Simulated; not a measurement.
# AgB (hypothetical): pressure against volume, fitted and tested on a withheld row

System: AgB (hypothetical), 1 B and 1 Ag in the cell, space group Pm-3m. From the study “AgB (hypothetical, Pm-3m): phonons against volume”.

Method: DFT PBEsol, scalar-relativistic, plane waves, PAW. Settings shared by all rows: cutoff 420 eV, 16×16×16 k-mesh, Methfessel-Paxton occupations, smearing width 0.2 eV. Imaginary modes appear at V/V0 = 0.97, 0.985, 1, 1.015, 1.03 and 1.05, so too few stable volumes remain for a free-energy fit. In a metal soft modes also hang on the k-mesh and the smearing, which were not converged here.

Each row is one run; the cell is scaled evenly and the fractional positions agree within 0.0002.

Results; the value marked ? is withheld (times on 4 threads of Arm Neoverse V1, shared host):

| volume (Å³/atom) | pressure (GPa) | time |
| --- | --- | --- |
| 11.357 | 4.89 | 1 s |
| 11.533 | ? | 0.81 s |
| 11.884 | -2.15 | 1.1 s |
| 12.059 | -4.12 | 0.8 s |
| 12.294 | -6.46 | 1.1 s |

**Question.** What pressure should the row at volume = 11.533 Å³/atom hold? Fit a suitable law to the other rows.

**Law.** The bulk modulus is B = −dP/d ln V, and it changes with volume, so the pressure is fitted as a parabola in u = ln(V/11.884). In symbols, P = c0 + c1 u + c2 u², with pressure in GPa.

**Fit.** Least squares on 4 rows gives c0 = -2.1555, c1 = -139.113 and c2 = 357.787.

| volume (Å³/atom) | u | computed | fit | computed − fit |
| --- | --- | --- | --- | --- |
| 11.357 | -0.045359 | 4.89 | 4.891 | -0.001 |
| 11.884 | 0 | -2.15 | -2.155 | 0.006 |
| 12.059 | 0.014618 | -4.12 | -4.113 | -0.007 |
| 12.294 | 0.033918 | -6.46 | -6.462 | 0.002 |

At V = 11.884, where u = 0, the slope gives B = −dP/d ln V = 139 GPa. The fit crosses zero pressure at u = -0.0149, V = 11.71 Å³/atom.

**Prediction.** At volume = 11.533 Å³/atom, u = -0.02998, so the law predicts 2.337 GPa. The computed value is 2.34 GPa, within one unit of its last digit of the prediction. The row lies between fitted rows, so this is an interpolation.

[Hosts, paths, dates, database ids (printed as entryN), source tags and the programs' standing remarks are cut or masked in the printed files.]

[A step with changed settings may run another functional than the one named; its input shows which.]
